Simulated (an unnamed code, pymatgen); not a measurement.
## What does PIr look like in a diffractometer?

Space group P4/mmm (no. 123), a = 2.8922 Å, c = 3.2766 Å.

```csv
site,atom,x,y,z
1a,Ir,0,0,0
1d,P,1/2,1/2,1/2
```

A made-up structure: cell and coordinates come from a PBE relaxation of a made-up starting structure.

Give the powder pattern for neutrons of λ = 1.225 Å (absorption by Ir left out), 2θ from 10° to 80° (lines of intensity 0.5 or more; no thermal factor).

```tsv
2θ (°)	d (Å)	I	hkl
21.548	3.2766	6.7	001
24.453	2.8922	10.6	100
32.816	2.1683	100.0	101
34.855	2.0451	44.7	110
41.347	1.7349	7.9	111
43.909	1.6383	14.8	002
50.118	1.4461	23.6	200
50.895	1.4255	5.5	102
55.158	1.3230	4.9	201
56.529	1.2934	4.7	210
57.245	1.2786	38.0	112
61.208	1.2031	68.6	211
68.222	1.0922	0.9	003
68.798	1.0842	29.1	202
73.595	1.0226	13.3	220
73.662	1.0218	26.6	103
74.219	1.0152	6.4	212
77.729	0.9761	3.0	221
78.888	0.9641	1.5	300
78.953	0.9634	3.0	113
```

The strongest lines are 101 at 32.82°, 211 at 61.21° and 110 at 34.85°. These are simulated lines (pymatgen; kinematic powder neutron diffraction, constant wavelength, bound coherent scattering lengths of natural elements, Lorentz factor 1/(sin² θ cos θ), nuclear scattering alone).

Intensity goes as |F|² × multiplicity × Lorentz factor, with F = Σ b exp(−B s²) × Σ exp 2πi(hx + ky + lz) over the elements, s = sin θ/λ (b in fm):

| hkl | s (Å⁻¹) | Ir: b·T × phase sum | P: b·T × phase sum | abs F | m | L | I |
| --- | --- | --- | --- | --- | --- | --- | --- |
| 101 | 0.231 | 10.60 × (1.00) | 5.13 × (1.00) | 15.7 | 8 | 13.1 | 100.0 |
| 211 | 0.416 | 10.60 × (1.00) | 5.13 × (1.00) | 15.7 | 16 | 4.5 | 68.6 |
| 202 | 0.461 | 10.60 × (1.00) | 5.13 × (1.00) | 15.7 | 8 | 3.8 | 29.1 |

For 101, |F| is 100 % of what all atoms in phase would give; for 101 it is 100 %.

Run times and hardware (PIr), all on 4 threads of Arm Neoverse V2, shared host:

| program | run | level | atoms | k-mesh | cutoff | wall time |
| --- | --- | --- | --- | --- | --- | --- |
| pymatgen | neutron powder pattern | – | – | – | – | 1.6 s |
| unnamed code | cell relaxation | PBE | 2 | 10×10×6 | 420 eV | 11 s |

[Logs are printed without paths, hosts, clocks, repeated set-up lines and the standing remarks that a program may print on its own settings, such as how far it seeks lower states.]

[A formula made up here can match a known compound.]
